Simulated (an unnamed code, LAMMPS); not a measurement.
# How settings change the result for glassy 85GeO2-15Li2O (mol %) (78 atoms), part 4 of 5

Aim: see how far forces, energy, pressure and gap of glassy 85GeO2-15Li2O (mol %) (78 atoms) move when the settings change, and what each change costs. A setting counts as converged where the r.m.s. difference of forces stays under 1 % of the r.m.s. force.

unnamed code; Kohn-Sham DFT, PBE, PAW (set soft_2), plane waves.

The cell: 22 Ge, 8 Li and 48 O. The quench rate of 30 K/ps is many orders above laboratory rates. The starting topology of bonds comes from the classical model. Only the Γ point is sampled in the main run, in a cell whose shortest periodic width is 10 Å.

So far. Step 8 (Functional BLYP): Forces differ from the reference by 57 meV/Å r.m.s., 5.2 % of their size; the pressure by +2.3 GPa and the gap by -0.018 eV. Step 9 (Charge +1 (smearing 0.025 eV, spin polarised)): Forces differ from the reference by 199 meV/Å r.m.s., 18 % of their size. It took 88 s and 42 cycles; the reference's time can't be set against it, since the two runs asked for unlike analyses.

**10. Spin polarised**

Spin is switched on, but no starting moments are typed.

File input.yaml:

```yaml
crystal:
  lattice:
    - [10.39453, 0.0, 0.0]
    - [0.0, 10.39453, 0.0]
    - [0.0, 0.0, 10.39453]
  atoms:
    [... the 78 atom lines of step 3 ...]
kpoints:
  mp_grid: { grid: [1, 1, 1] }
hamiltonian:
  xc: pbe
scf:
  occupations: { method: fixed }
output:
  forces: true
  stress: true
  populations: true
  dos:
    method: { smearing: { sigma: 0.1 } }
    de: 0.1
    projected: { site_lists: { Ge: [Ge], Li: [Li], O: [O] } }
  eigenvalues: true
magnetization:
  spin_polarized: true
```

On the command line:

```console
$ dft run input.yaml --threads 4 --pin off --max-ram 8192MiB --backend cpu --events-out ev --progress --plain --runs-dir out
```

Numbers of over 12 decimals in the logs are rounded to 6 here.

Output:

```text
[...]
Crystal: 78 atoms, lattice volume = 1123.090 Å³
Basis set: ecut = 420 eV, 21975 PW (Γ), exchange–correlation on 144×144×144 points (8 copies of the dense FFT grid, shifted against one another)
Bands: 388, of which v1, the nominal top of the filled ones, is band 310 counted from 1 (309 counted from 0)
Symmetry: 1 space group operations
[...]
k-points: 1
[...]
SCF iter   1: F=—  HF=-123390.175735 eV  |F-HF|=—  |Δ(HF+E_count)|=         —  Δρ=4.97e-2 (↑4.97e-2 ↓4.97e-2)  dr2=8.74e1  dr2_m=0.00e0  M=0.000 μB ∫|m|=0.000 μB  β_m=0.30  ethr=3.10e-3  ⟨swp⟩=5.0  Hψ=1276  notcnv=0  defer=75
[...]
SCF iter   3: F=—  HF=-123362.538027 eV  |F-HF|=—  |Δ(HF+E_count)|=    7.74e0  Δρ=9.57e-3 (↑9.57e-3 ↓9.57e-3)  dr2=3.08e0  dr2_m=0.00e0  M=0.000 μB ∫|m|=0.000 μB  β_m=0.61  ethr=3.10e-3  ⟨swp⟩=3.0  Hψ=915  notcnv=0  defer=73
[...]
SCF iter  12: F=—  HF=-123362.039141 eV  |F-HF|=—  |Δ(HF+E_count)|=   1.04e-8  Δρ=1.45e-6 (↑1.45e-6 ↓1.45e-6)  dr2=1.04e-7  dr2_m=0.00e0  M=0.000 μB ∫|m|=0.000 μB  β_m=0.82  ethr=2.42e-10  ⟨swp⟩=2.0  Hψ=529  notcnv=0  defer=73
SCF iter  13: F=-123362.039141 eV  HF=-123362.039141 eV  |F-HF|=3.37e-8  |Δ(HF+E_count)|=   1.88e-7  Δρ=1.18e-6 (↑1.18e-6 ↓1.18e-6)  dr2=5.41e-8  dr2_m=0.00e0  M=0.000 μB ∫|m|=0.000 μB  ethr=1.61e-11  ⟨swp⟩=12.0  Hψ=2017  notcnv=0
SCF 1 converged in 13 iterations: F = -123362.039141 eV  dr2 = 5.41e-8
[...]
SCF converged after 13 iterations
Magnetization: 0.0000 μB (310.0000 up, 310.0000 down)
Absolute magnetization: 0.0000 μB (∫|ρ↑−ρ↓|)
[...]
Per-site moments (μB) at R_I (Å): [(0.0, 0.687848), (0.0, 0.708363), (0.0, 0.704726), (0.0, 0.697496), (0.0, 0.703797), (0.0, 0.686173), (0.0, 0.692164), (0.0, 0.685126), [...]
Free energy (F): -123362.039141 eV
[...]
Internal energy: -123362.039141 eV  (E = F + TS)
E sigma→0 (E₀):  -123362.039141 eV
Fermi energy:    3.822937 eV
[...]
Σ components = -123362.039141   (vs F -123362.039141, Δ=0.00e0)
--- Forces (eV/Å), atoms counted from 1 ---
  atom   1  Ge     0.93465735     2.05680980     0.92059345
  atom   2  Ge     0.46382637    -0.73534750    -0.78457998
  atom   3  Ge     0.25850731    -0.99560139    -0.24550220
  atom   4  Ge     0.08754873    -0.61393514     1.03352977
[...]
atom  78  O     -1.14748919     1.56129765    -0.26820579
  max |Σ_I F_I| component: 7.88e-5 eV/Å
--- Stress (GPa, compression-positive) ---
        6.550120      -0.583220       0.598824
       -0.583220       5.207898      -0.922688
        0.598824      -0.922687       4.003671
  P = ⅓ Tr σ = 5.2539 GPa (52.539 kbar)
--- Band table (eV) ---
[...]
--- Löwdin populations: 78 sites ---
  site symbol       q [e]    m [muB]
     0     Ge     12.3655     0.0000
     1     Ge     12.3585     0.0000
     2     Ge     12.3802     0.0000
[...]
77      O      6.7640     0.0000
  spilling = 0.005495 (of n_electrons = 620.000000)
```

Run time: 23 s. Hardware: 4 threads of Arm Neoverse V1, shared host; peak memory 1.7 GiB.

Forces differ from the reference by 0.022 meV/Å r.m.s., 0.002 % of their size. The run ended on the unpolarised solution; from a start without moments that doesn't show that none is preferred.

The run gave:

```
free energy                                      : -123362.0391 eV
free energy per atom                             : -1581.5646 eV/atom
SCF cycles                                       : 13
pressure                                         : 5.254 GPa
r.m.s. force component                           : 1.105 eV/Å
longest force                                    : 3.337 eV/Å
Fermi energy                                     : 3.823 eV
gap (highest filled to lowest empty level) : 1.46 eV
spilling of the projection                       : 0.005495
```

Length of the force by element and coordination:

```csv
element,coordination,atoms,mean length of the force (eV/Å),spread,least,most
Ge,all,22,2.11,0.758,0.973,3.34
Ge,4,20,2.04,0.756,0.973,3.34
Ge,5,1,3.06,0,3.06,3.06
Ge,6,1,2.58,0,2.58,2.58
Li,all,8,0.633,0.295,0.133,0.996
Li,2,1,0.133,0,0.133,0.133
Li,3,2,0.714,0.280,0.434,0.994
Li,4,5,0.701,0.225,0.308,0.996
O,all,48,1.79,0.605,0.901,3.21
O,2,31,1.70,0.536,0.901,2.97
O,3,13,2.10,0.646,1.25,3.21
O,4,2,1.85,0.61,1.24,2.46
O,5,2,1.09,0.0308,1.06,1.12
```

Löwdin charges by element and coordination (they lack the spilled electrons, 0.044 e an atom on average):

```
element  coordination  atoms  mean charge (e)  spread   least    most
     Ge           all     22             1.61  0.0421    1.46    1.65
     Ge             4     20             1.62  0.0265    1.55    1.65
     Ge             5      1             1.58       0    1.58    1.58
     Ge             6      1             1.46       0    1.46    1.46
     Li           all      8            0.797  0.0191   0.764   0.833
     Li             2      1            0.833       0   0.833   0.833
     Li             3      2            0.779  0.0154   0.764   0.795
     Li             4      5            0.796  0.0103   0.781   0.812
      O           all     48           -0.798  0.0746   -1.08  -0.728
      O             2     31           -0.764  0.0146  -0.801  -0.728
      O             3     13           -0.823  0.0585  -0.973  -0.755
      O             4      2           -0.919  0.0905   -1.01  -0.829
      O             5      2            -1.05  0.0321   -1.08   -1.01
```

States in the cell by windows of 1 eV, zero at the Fermi level; the larger projections on atomic orbitals stand beside the total:

```csv
from (eV),to (eV),total up,total down,O p,Ge p,Ge s
-14,-11,0.0,0.0,0.0,0.0,0.0
-11,-10,3.1,3.1,3.6,0.2,2.1
-10,-9,4.3,4.3,5.0,0.4,2.6
-9,-8,4.8,4.8,5.7,0.8,2.3
-8,-7,7.1,7.1,9.0,1.7,2.4
-7,-6,6.7,6.7,9.6,2.8,0.5
-6,-5,14.3,14.3,21.2,6.5,0.2
-5,-4,8.4,8.4,13.1,2.3,0.2
-4,-3,20.4,20.4,34.6,3.3,0.3
-3,-2,29.9,29.9,55.6,1.9,0.2
-2,-1,31.9,31.9,61.3,1.0,0.1
-1,0,11.8,11.8,22.6,0.3,0.1
0,1,1.3,1.3,2.5,0.0,0.0
1,2,1.0,1.0,0.2,0.2,0.9
2,3,0.7,0.7,0.3,0.2,0.5
3,4,3.9,3.9,1.6,1.2,3.3
4,5,5.6,5.6,2.4,2.1,4.1
```

With fixed occupations the program's Fermi level is the highest filled level; weight inside the gap is the broadening of levels at its edges.

Between -26 and -14 eV lie 316 more states.

The levels nearest the highest filled one (over half full), pooled over k-points and spins:

```csv
level less the highest filled one (eV),occupation
-0.0849,1
-0.0849,1
-0.0526,1
-0.0526,1
0,1
0,1
1.46,0
1.46,0
2.94,0
2.94,0
3.23,0
3.23,0
```

**11. Cutoff 350 eV**

A lower cutoff means fewer plane waves; the question is what that does to the forces. It goes from 420 to 350 eV.

input.yaml, the sections that differ from step 10:

```yaml
output:
  forces: true
  stress: true
  populations: intrinsic
  dos:
    method: { smearing: { sigma: 0.08 } }
    de: 0.1
    projected: { site_lists: { Ge: [Ge], Li: [Li], O: [O] } }
  eigenvalues: true
basis:
  ecutwfc: "350 eV"
# crystal, kpoints, hamiltonian, scf: as in step 10
# magnetization: removed
```

Output:

```text
Warning: basis.ecutwfc = 350 eV is below the records' recommended 420 eV, and the density's cutoff is lower with it unless basis.ecutrho_ratio is high enough to keep the records' density cutoff: compare with a run at a higher cutoff
[...]
Crystal: 78 atoms, lattice volume = 1123.090 Å³
Basis set: ecut = 350 eV, 16831 PW (Γ), exchange–correlation on 128×128×128 points (8 copies of the dense FFT grid, shifted against one another)
Bands: 388, of which v1, the nominal top of the filled ones, is band 310 counted from 1 (309 counted from 0)
Symmetry: 1 space group operations
[...]
k-points: 1
[...]
SCF iter   1: F=—  HF=-123357.884887 eV  |F-HF|=—  |Δ(HF+E_count)|=         —  Δρ=5.34e-3  dr2=1.45e-1  ethr=1.77e-3  ⟨swp⟩=5.0  Hψ=1373  notcnv=0  defer=76
[...]
SCF iter   8: F=—  HF=-123357.898657 eV  |F-HF|=—  |Δ(HF+E_count)|=   1.53e-6  Δρ=6.38e-6  dr2=4.68e-7  ethr=4.48e-10  ⟨swp⟩=2.0  Hψ=474  notcnv=0  defer=73
SCF iter   9: F=-123357.898657 eV  HF=-123357.898657 eV  |F-HF|=2.73e-8  |Δ(HF+E_count)|=   1.45e-7  Δρ=2.45e-6  dr2=7.26e-8  ethr=1.61e-11  ⟨swp⟩=12.0  Hψ=1962  notcnv=0
SCF 1 converged in 9 iterations: F = -123357.898657 eV  dr2 = 7.26e-8
[...]
SCF converged after 9 iterations
Free energy (F): -123357.898657 eV
[...]
Internal energy: -123357.898657 eV  (E = F + TS)
E sigma→0 (E₀):  -123357.898657 eV
Fermi energy:    3.821873 eV
[...]
Σ components = -123357.898657   (vs F -123357.898657, Δ=0.00e0)
--- Forces (eV/Å), atoms counted from 1 ---
  atom   1  Ge     0.93807760     2.07906334     0.93272155
  atom   2  Ge     0.45008713    -0.74771811    -0.78897245
  atom   3  Ge     0.28459838    -1.00521221    -0.24044710
  atom   4  Ge     0.10277794    -0.61161831     1.04339677
[...]
atom  78  O     -1.16567335     1.58724847    -0.26794558
  max |Σ_I F_I| component: 1.44e-4 eV/Å
--- Stress (GPa, compression-positive) ---
        6.738659      -0.576901       0.611300
       -0.576901       5.383773      -0.932326
        0.611300      -0.932324       4.221226
  P = ⅓ Tr σ = 5.4479 GPa (54.479 kbar)
--- Band table (eV) ---
[...]
--- intrinsic populations: 78 sites ---
  site symbol       q [e]
     0     Ge     12.3794
     1     Ge     12.3718
     2     Ge     12.3916
[...]
77      O      6.8238
  spilling = -0.000000 (of n_electrons = 620.000000)
```

Wall time 14 s (4 threads); peak memory 1.2 GiB.

The program notes that the cutoff lies under the one recommended for these potentials.

Forces differ from the reference by 16 meV/Å r.m.s., 1.4 % of their size, over a tolerance of 1 %; the energy by +53 meV/atom, the pressure by +0.19 GPa and the gap by -0.0094 eV.

**12. The ladder side by side**

Differences are against the plane-wave reference (Kohn-Sham DFT, PBE, PAW (set soft_2), plane waves), whose r.m.s. force component is 1.11 eV/Å. Energies are set beside the reference only for runs with its functional, potentials and electron count. The program adds a Pulay correction for the finite basis to its stress, so pressure follows the cutoff otherwise than in a code without one. Times are for 4 threads of Arm Neoverse V1, shared host. The reference's time includes ELF and grids, which some other runs skip.

```
                                          run  Δ force, r.m.s. (meV/Å)  share of r.m.s. force (%)  Δ energy (meV/atom)  Δ pressure (GPa)  Δ gap (eV)  cycles     time  host memory (GiB)
                                    reference                        -                          -                    -                 -           -       9     20 s                1.5
                             functional HSE06                      202                       18.3                    -             -5.63        1.71      20  5.5 min                3.5
                                accuracy high                    0.015                     0.0014                    0                 0           0      12     22 s                1.6
                                 k-mesh 2×2×2                     10.4                      0.939                -2.67            0.0316     -0.0016       9  2.8 min                5.4
                                cutoff 600 eV                     1.72                      0.156                -4.59           -0.0279      0.0013       9     28 s                2.4
                              functional BLYP                     57.4                       5.19                    -              2.32     -0.0182      10     19 s                1.5
charge +1 (smearing 0.025 eV, spin polarised)                      199                       18.0                    -                 -           -      42     88 s                2.5
                             spin polarised §                    0.022                      0.002                    0            1.0e-4           0      13     23 s                1.7
                                cutoff 350 eV                     15.5                       1.41                 53.1             0.194     -0.0094       9     14 s                1.2
```

§ No starting moments were typed, so this run doesn't test for magnetism.

**13. The reference in detail**

The comparisons rest on this run, so its electronic structure is set out here.

Neighbours are counted within 2.27 Å (O-Ge), 2.58 Å (O-Li).

Length of the force by element and coordination:

(Unchanged from step 10.)

Intrinsic-atomic-orbital charges by element and coordination:

| element | coordination | atoms | mean charge (e) | spread | least | most |
| --- | --- | --- | --- | --- | --- | --- |
| Ge | all | 22 | 1.59 | 0.041 | 1.44 | 1.63 |
| Ge | 4 | 20 | 1.60 | 0.0264 | 1.53 | 1.63 |
| Ge | 5 | 1 | 1.56 | 0 | 1.56 | 1.56 |
| Ge | 6 | 1 | 1.44 | 0 | 1.44 | 1.44 |
| Li | all | 8 | 0.795 | 0.0198 | 0.759 | 0.832 |
| Li | 2 | 1 | 0.832 | 0 | 0.832 | 0.832 |
| Li | 3 | 2 | 0.776 | 0.017 | 0.759 | 0.793 |
| Li | 4 | 5 | 0.795 | 0.0102 | 0.78 | 0.81 |
| O | all | 48 | -0.861 | 0.088 | -1.21 | -0.782 |
| O | 2 | 31 | -0.821 | 0.016 | -0.860 | -0.782 |
| O | 3 | 13 | -0.889 | 0.0667 | -1.06 | -0.815 |
| O | 4 | 2 | -1.000 | 0.103 | -1.10 | -0.897 |
| O | 5 | 2 | -1.16 | 0.0539 | -1.21 | -1.11 |

Density of states as counts of states in windows of 1 eV (from the Fermi level), total and the larger projections:

| from (eV) | to (eV) | total | O p | Ge p | Ge s |
| --- | --- | --- | --- | --- | --- |
| -14 | -11 | 0.0 | 0.0 | 0.0 | 0.0 |
| -11 | -10 | 6.3 | 3.6 | 0.2 | 2.1 |
| -10 | -9 | 8.7 | 5.0 | 0.4 | 2.6 |
| -9 | -8 | 9.5 | 5.7 | 0.8 | 2.3 |
| -8 | -7 | 14.2 | 9.0 | 1.7 | 2.4 |
| -7 | -6 | 13.4 | 9.6 | 2.8 | 0.5 |
| -6 | -5 | 28.6 | 21.2 | 6.5 | 0.2 |
| -5 | -4 | 16.8 | 13.1 | 2.3 | 0.2 |
| -4 | -3 | 40.7 | 34.6 | 3.3 | 0.3 |
| -3 | -2 | 59.8 | 55.6 | 1.9 | 0.2 |
| -2 | -1 | 63.8 | 61.3 | 1.0 | 0.1 |
| -1 | 0 | 23.6 | 22.6 | 0.3 | 0.1 |
| 0 | 1 | 2.6 | 2.5 | 0.0 | 0.0 |
| 1 | 2 | 2.0 | 0.2 | 0.2 | 0.9 |
| 2 | 3 | 1.3 | 0.3 | 0.2 | 0.5 |
| 3 | 4 | 7.8 | 1.6 | 1.2 | 3.3 |
| 4 | 5 | 11.2 | 2.4 | 2.1 | 4.1 |

With fixed occupations the program's Fermi level is the highest filled level; weight inside the gap is the broadening of levels at its edges.

Between -26 and -14 eV lie 316 more states.

The levels nearest the highest filled one (over half full), pooled over k-points and spins:

```
level less the highest filled one (eV)  occupation
                                -0.559           2
                                -0.377           2
                                -0.287           2
                                -0.085           2
                               -0.0527           2
                                     0           2
                                  1.46           0
                                  2.94           0
                                  3.23           0
                                  3.47           0
                                  3.49           0
                                  3.96           0
```

ELF in the bc plane at fractional x = 0.613, with atoms of Ge and Li and O within 0.2 Å of it. It is the smooth field of the valence electrons, not physical close to the nuclei.

Ten even steps from '_' (0.01 × 1e-1) to '@' (9.73 × 1e-1), each cell a mean:
```
--....::::....______++%%%%****##==....__________--**####**
....::::::..________==##%%****##++..______________..::--::
____......__________..++######**--__________________..::..
..__..::..____________..::--==::..______________..::----::
::::++****==..____::----::....________________..::--==--::
..++##**%%##--__::**####**--..____....__--##--__::--==--..
::####==**##--..==##%%##%%**::____..____##@@##__......____
::##%%####++::..--######%%##::__________::==::______::--__
..==++++==::____..==##%%%%==__::::______..::==++--__--==__
____....::..____..::--====..==@@@@--__..++##%%%%%%==..____
________..::....::....______==@@%%::__::##%%##++%%##--____
::..______..........__________..______::**%%##++##**::__..
--..______________________..::::::..____--**####**==..__::
..________________________..--====::____..::====--..____..
____..::--::..____________..::----::__________....________
__::++######++::____________......____________......______
..++%%##++####==..__________________________..------..____
..**%%##++##%%++..__________________....____..::----..____
__==##%%%%%%##==..______________..--****==::....::::..____
____--++++====::________________--**%%%%%%++::..::......__
::______..____________________..--##%%****##==::::::--====
**::__..++--______________......::**##****##==::::==**##%%
##--____..__________..--====--::::--**####**--..==##**++%%
**::__......________--**######++::::::==--::....++%%##**%%
```
Columns run along b (10.4 Å), rows up along c (10.4 Å). Atoms in or near the plane, at fractional coordinates: Ge at (0.24, 0.61), Li at (0.73, 0.72), Li at (0.54, 0.58), O at (0.46, 0.95), O at (0.67, 0.12), O at (0.11, 0.73), O at (0.79, 0.54), O at (0.93, 0.03), O at (0.15, 0.28).

Electrostatic potential energy in the bc plane at fractional x = 0.613, with atoms of Ge and Li and O within 0.2 Å of it. With pseudopotentials it is smooth inside the atoms' cores, unlike the true potential.

Values in eV, 13 rows by 16 columns, each cell a mean:
```
-17  -8   5   9  10  10  -3 -35 -15   3   6   9   9   9   3  -9
-34 -22   4  10  10   9   5  -7   3   8   8   8   9  10   6 -17
-11 -12  -2   9   9   8   5   2   5   8   6   0   2   8   8   0
  4 -29 -29  -1   1 -13 -22   4   7   7   2 -20 -15   4   2   3
  6   2 -11 -29 -27 -13 -10   5  -4   0   4   0   2   4  -9  -7
  8   7  -5 -27 -25  -2   7   1 -24 -12   6   5 -24 -16   5   6
 10   9   7   4   4   7   9   7   3   5   8   7 -18 -12   6   9
 10   9   7   8   9  10  10  10  10  10  10   9   7   5   6   9
 10   2 -15   2   9  10  10  11  11  11  10  10   9   8   9  10
 10  -7 -32  -5  10  10  10  10  10  11  11  10   8   7   8   9
  9   8   4   7   9  10  10   9   9   9  -2  -3  -1  -6   2   8
  8   3 -10   0   7   9   9   7   4   1 -29 -27  -8 -16  -9  -2
  4   4   1   5   8  10   9  -2  -4  -5   2   5   5   2 -27 -31
```
Columns run along b (10.4 Å; values clipped at the 3rd and 97th percentile), rows up along c (10.4 Å). Atoms in or near the plane, at fractional coordinates: Ge at (0.24, 0.61), Li at (0.73, 0.72), Li at (0.54, 0.58), O at (0.46, 0.95), O at (0.67, 0.12), O at (0.11, 0.73), O at (0.79, 0.54), O at (0.93, 0.03), O at (0.15, 0.28).

Mean intrinsic-atomic-orbital charges: Ge +1.59, Li +0.79, O -0.86 e. The largest share in the top eV of filled states is O p (97 % of the projected weight), and in the lowest eV of empty states Ge s (45 % of the projected weight).

(Continued in part 5 of 5.)

[Logs are printed without paths, hosts, clocks, repeated set-up lines and the standing remarks that a program may print on its own settings, such as how far it seeks lower states.]

[Hosts, paths, dates, database ids (printed as entryN), source tags and the programs' standing remarks are cut or masked in the printed files.]
